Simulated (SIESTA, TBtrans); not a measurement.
# Green-function transport: 9 atomic layers of ZnSe(001), Se-terminated, between Ag(100) leads (relaxed at zero bias, lead layers held), part 3 of 3

Aim: how much does the transmission of 9 atomic layers of ZnSe(001), Se-terminated, between Ag(100) leads (relaxed at zero bias, lead layers held) hang on the level of theory, and what does each level cost? The current runs along the third cell vector; the first and last atoms are layers of the leads.

SIESTA 5.4.2 and TBtrans 5.4.2; PBE, numerical atomic orbitals (DZP), PseudoDojo norm-conserving files converted to PSML; other levels are named step by step (the session's first sound run).

So far, conductance (G₀): step 5 (transmission at zero bias, case PBE, DZP, periodic) 0.00466. Also open channels of the lead: step 5 1.84.

### Step 6. Self-consistent junction, 0 V, case basis SZP

This step: PBE, numerical atomic orbitals (SZP), PseudoDojo norm-conserving files converted to PSML; periodic run of the junction (SIESTA 5.4.2).

Changed here: basis SZP. A smaller basis is cheaper as a rule and a larger one more complete; the conductance shows what that is worth. The electrode was run again at this level first.

DEV.fdf

```
SystemLabel DEV
NumberOfAtoms 35
NumberOfSpecies 3
%block ChemicalSpeciesLabel
  1 47 Ag
  2 34 Se
  3 30 Zn
%endblock ChemicalSpeciesLabel
LatticeConstant 1.0 Ang
%block LatticeVectors
  4.150000 0.000000 0.000000
  0.000000 4.150000 0.000000
  0.000000 0.000000 39.695937
%endblock LatticeVectors
AtomicCoordinatesFormat Ang
%block AtomicCoordinatesAndAtomicSpecies
  0.000000 0.000000 1.037500 1
  2.075000 2.075000 1.037500 1
  2.075000 0.000000 3.112500 1
  0.000000 2.075000 3.112500 1
  0.000000 0.000000 5.187500 1
  2.075000 2.075000 5.187500 1
  2.075000 0.000000 7.262500 1
  0.000000 2.075000 7.262500 1
  0.000000 0.000000 9.312371 1
  2.075000 2.075000 9.314347 1
  2.075000 0.000000 11.298836 1
  0.000000 2.075000 11.432739 1
  0.000000 0.000000 13.244083 2
  2.075000 -0.000000 14.653998 3
  2.075000 2.075000 16.022262 2
  -0.000000 2.075000 17.407752 3
  -0.000000 0.000000 18.810355 2
  2.075000 -0.000000 20.212104 3
  2.075000 2.075000 21.598048 2
  0.000000 2.075000 22.966167 3
  0.000000 0.000000 24.373030 2
  2.075000 -0.000000 26.188417 1
  -0.000000 2.075000 26.323519 1
  -0.000000 -0.000000 28.312001 1
  2.075000 2.075000 28.310029 1
  2.075000 -0.000000 30.365683 1
  -0.000000 2.075000 30.367743 1
  0.000000 0.000000 32.433437 1
  2.075000 2.075000 32.433437 1
  2.075000 0.000000 34.508437 1
  0.000000 2.075000 34.508437 1
  0.000000 0.000000 36.583437 1
  2.075000 2.075000 36.583437 1
  2.075000 0.000000 38.658437 1
  0.000000 2.075000 38.658437 1
%endblock AtomicCoordinatesAndAtomicSpecies
XC.Functional GGA
XC.Authors PBE
PAO.BasisSize SZP
PAO.EnergyShift 0.01 Ry
PAO.SplitNorm 0.15
Mesh.Cutoff 300 Ry
ElectronicTemperature 300 K
Spin non-polarized
MaxSCFIterations 200
SCF.MustConverge true
SCF.DM.Tolerance 0.0001
SCF.H.Tolerance 0.001 eV
SCF.Mixer.Method Pulay
SCF.Mixer.Weight 0.05
SCF.Mixer.History 10
WriteMullikenPop 1
%block kgrid.MonkhorstPack
  6 0 0 0.0
  0 6 0 0.0
  0 0 2 0.0
%endblock kgrid.MonkhorstPack
%block TS.Elecs
  Left
  Right
%endblock TS.Elecs
%block TS.Elec.Left
  HS ELEC.TSHS
  DM-init bulk
  chemical-potential Left
  semi-inf-direction -A3
  electrode-position 1
  bulk true
  Eta 0.0001 eV
  Out-of-core true
  tbt.Out-of-core false
%endblock TS.Elec.Left
%block TS.Elec.Right
  HS ELEC.TSHS
  DM-init bulk
  chemical-potential Right
  semi-inf-direction +A3
  electrode-position end -1
  bulk true
  Eta 0.0001 eV
  Out-of-core true
  tbt.Out-of-core false
%endblock TS.Elec.Right
%block TS.ChemPots
  Left
  Right
%endblock TS.ChemPots
%block TS.ChemPot.Left
  mu V/2
  contour.eq
    begin
      C-Left
      T-Left
    end
%endblock TS.ChemPot.Left
%block TS.Contour.C-Left
  part circle
  from -150.0 eV + V/2 to -10 kT + V/2
  points 40
  method g-legendre
%endblock TS.Contour.C-Left
%block TS.Contour.T-Left
  part tail
  from prev to inf
  points 10
  method g-fermi
%endblock TS.Contour.T-Left
%block TS.ChemPot.Right
  mu -V/2
  contour.eq
    begin
      C-Right
      T-Right
    end
%endblock TS.ChemPot.Right
%block TS.Contour.C-Right
  part circle
  from -150.0 eV - V/2 to -10 kT - V/2
  points 40
  method g-legendre
%endblock TS.Contour.C-Right
%block TS.Contour.T-Right
  part tail
  from prev to inf
  points 10
  method g-fermi
%endblock TS.Contour.T-Right
TS.Elecs.Neglect.Principal true
TS.Contours.Eq.Pole 2.5 eV
%block TS.Contours.nEq
  neq
%endblock TS.Contours.nEq
%block TS.Contour.nEq.neq
  part line
  from -|V|/2 - 5 kT to |V|/2 + 5 kT
  delta 0.02 eV
  method mid-rule
%endblock TS.Contour.nEq.neq
Diag.ParallelOverK true
SaveElectrostaticPotential true
DM.UseSaveDM true
SolutionMethod diagon
TS.HS.Save true
```

Run with:

```
$ OMP_NUM_THREADS=1 mpirun -n 4 siesta DEV.fdf > szp.scf0.out
```

Log:

```text
[...]
initatomlists: Number of atoms, orbitals, and projectors:     35   460   630
siesta: k-grid: Number of k-points = 46
Attempting to read DM from file... Failed...
InitMesh: MESH = 48 x 48 x 432 = 995328
[...]
iscf     Eharris(eV)        E_KS(eV)     FreeEng(eV)     dDmax    Ef(eV) dHmax(eV)
[...]
scf:   26  -148872.313882  -148872.313882  -148872.331635  0.000021 -2.190903  0.002263
   scf:   27  -148872.313881  -148872.313881  -148872.331636  0.000102 -2.190997  0.001332
   scf:   28  -148872.313881  -148872.313881  -148872.331636  0.000013 -2.191001  0.001203
   scf:   29  -148872.313881  -148872.313881  -148872.331636  0.000030 -2.190992  0.000370
[...]
SCF Convergence by DM+H criterion
max |DM_out - DM_in|         :     0.0000301101
max |H_out - H_in|      (eV) :     0.0003695040
SCF cycle converged after 29 iterations
siesta:         Total = -148872.313881
siesta:         Fermi =      -2.190992
Job completed
```

Wall time 2.9 min (4 MPI ranks of Arm Neoverse V1, shared host); peak memory 1.2 GiB.

Numbers from this step:

```yaml
free_energy: -148872.3316 eV
fermi_energy: -2.191 eV
orbitals: 460
lead_step: -0.01557 eV
```

Counted from each run's Fermi level, the end layer's on-site energies lie 0.016 eV from those of the bulk electrode, a small step on average.

### Step 7. Transmission at zero bias, case basis SZP

This step: PBE, numerical atomic orbitals (SZP), PseudoDojo norm-conserving files converted to PSML; Hamiltonian of the periodic cell between leads' self-energies (TBtrans 5.4.2).

TBT.fdf

```
TS.Voltage 0 eV
TBT.HS DEV.TSHS
%block TBT.k
  12 0 0 0.0
  0 12 0 0.0
  0 0 1 0.0
%endblock TBT.k
%block TBT.Contour.line
  from -1.02 eV to 1.02 eV
  delta 0.04 eV
  method mid-rule
%endblock TBT.Contour.line
TBT.T.Bulk true
TBT.DOS.Gf true
TBT.T.Eig 0
TBT.Elecs.Eta 0.0001 eV
%include DEV.fdf
```

Run with:

```
$ OMP_NUM_THREADS=1 mpirun -n 4 tbtrans TBT.fdf > szp.tbt0.out
```

Log:

```text
[set-up: chosen lines alone; mixer, timer, moment and ruler lines and repeats of a warning are left out throughout]
                           *  WELCOME TO TBtrans  *
reinit: Reading from file TBT.fdf
reinit: System Label: DEV
tbt: Number of transport k-points = 74
tbt: Electronic temperature (reference)             =  300.0000 K
tbt: No applied bias
tbt:           >> Electrodes <<
tbt: >> Left
tbt:   Chemical shift                               =    0.000000 eV
tbt:   Electronic temperature                       =  300.000000 K
[...]
tbt:   Electronic temperature                       =  300.000000 K
tbt:   Electrode self-energy imaginary Eta          =  0.1000E-03 eV
ts:              >> TBtrans contour <<
 Left principal cell is perfect!
 Right principal cell is perfect!
Region (19): [A]-device
  [ 9 -- 27 ]
  [ 1 -- 8 ]
  [ 9 -- 14 ]
  [ 28 -- 35 ]
  [ 21 -- 27 ]
Region (4): [TRI] device region
tbt: [memory] sum of electrode and sparse: 7.196 MB
tbt: Estimated file size of DEV.TBT.nc: 6.674 MB
[...]
Currents (ensure entire Fermi function window):
Left -> Right, V [V] / I [A]:  0.00000     V /  0.00000     A
Left -> Right, V [V] / P [W]:  0.00000     V /  0.00000     W
```

Elapsed: 2.1 min, on 4 MPI ranks; peak memory 0.2 GiB.

This step gave:

| Property | Result |
| --- | --- |
| transmission at the Fermi level | 0.001571 |
| conductance | 0.001575 G₀ |
| conductance per area | 7.09e11 S/m² |
| thermopower | 5.390 μV/K |

One spin. The transmission by energy, zero at the Fermi level:

```csv
energy (eV),transmission
-1.000,0.0107
-0.920,0.0247
-0.880,0.0184
-0.840,0.0245
-0.800,0.00843
-0.720,0.00750
-0.680,0.00938
-0.640,0.00476
-0.600,0.00389
-0.520,0.00312
-0.440,0.00266
-0.360,0.00233
-0.320,0.00220
-0.240,0.00198
-0.160,0.00181
-0.120,0.00174
-0.040,0.00162
0.000,0.00157
0.040,0.00153
0.120,0.00146
0.160,0.00143
0.240,0.00139
0.320,0.00137
0.360,0.00137
0.440,0.00137
0.520,0.00139
0.600,0.00143
0.640,0.00146
0.720,0.00152
0.800,0.00160
0.880,0.00169
0.920,0.00174
1.000,0.00187
```

The conductance is 0.00158 G0, 0.34 times that of the case PBE, DZP, periodic. The thermopower is positive, since T(E) falls through the Fermi level. Per area that is a resistance of 1.41 Ω µm².

### Step 8. The ladder of levels

This step: transmission of one junction over levels of basis, functional and code, with cost (SIESTA post-processed).

The levels are set side by side. They share one geometry, unless a row names other leads, so they differ by the settings that each row names.

Times from shared hosts. Ladder, by row:

```csv
level,program,"T at E_F, sum over listed spins",conductance (G0),r.m.s. of T(E) from the first row,"core-minutes, all zero-bias steps"
"PBE, DZP, periodic",TBtrans,0.004644,0.00466,0,55.33
basis SZP,TBtrans,0.001571,0.001575,0.009115,21.11
```

1e-10 stands for smaller values and for energies where a level's lead has no channel. Table of transmission by energy, zero at the Fermi level:

```csv
energy (eV),"PBE, DZP, periodic",basis SZP
-1.000,0.0155,0.0107
-0.920,0.0224,0.0247
-0.880,0.0176,0.0184
-0.840,0.0312,0.0245
-0.800,0.0161,0.00843
-0.760,0.0306,0.00549
-0.720,0.00889,0.00750
-0.640,0.0120,0.00476
-0.600,0.00800,0.00389
-0.520,0.00648,0.00312
-0.440,0.00577,0.00266
-0.360,0.00531,0.00233
-0.320,0.00513,0.00220
-0.240,0.00487,0.00198
-0.160,0.00471,0.00181
-0.120,0.00466,0.00174
-0.040,0.00463,0.00162
0.000,0.00464,0.00157
0.040,0.00468,0.00153
0.120,0.00482,0.00146
0.160,0.00493,0.00143
0.240,0.00531,0.00139
0.320,0.00580,0.00137
0.360,0.00612,0.00137
0.440,0.00692,0.00137
0.520,0.00800,0.00139
0.600,0.00945,0.00143
0.640,0.0104,0.00146
0.720,0.0126,0.00152
0.800,0.0156,0.00160
0.880,0.0196,0.00169
0.920,0.0221,0.00174
1.000,0.0281,0.00187
```

### Step 9. Outcome

```yaml
conductance_pbe_dzp_periodic: 0.00466 G₀
conductance_basis_szp: 0.00158 G₀
largest_force_component_left_on_a_free_atom_in_the_relaxation_shown_at_its_settings: 0.0917 eV/Å
```

What this shows: The conductance is 0.00466 G0 by PBE, DZP, periodic and spans 0.00158 (basis SZP) to 0.00466 G0 (PBE, DZP, periodic) over the 2 levels of the ladder counted here; side tests aren't counted. So the choice decides the result. In the case PBE, DZP, periodic the junction passes 0.25 % of what the lead's channels allow. Among rungs that give a conductance the cost spans 21 to 55 core-minutes on shared hosts, where costs within about 30 % count as alike and the number of cycles enters too; no other level comes within 10 % of the conductance by PBE, DZP, periodic. The transverse mesh and the energy step were not refined, so the conductance is not shown to be converged. The barrier is strained to the lead's lattice, with one termination and registry; semilocal functionals give it too small a gap. Of the session's 8 records, 1 is not shown: repeated electrode runs and relaxations, cycles of the same form as earlier ones, some side tests of settings, or summaries that rest on unsound runs.

[Logs are printed without paths, hosts, clocks, repeated set-up lines and the standing remarks that a program may print on its own settings, such as how far it seeks lower states.]

[Hosts, paths, dates, database ids (printed as entryN), source tags and the programs' standing remarks are cut or masked in the printed files.]

[The hand estimate by Mott's formula is printed only where it lies within 25 % of the full integral.]
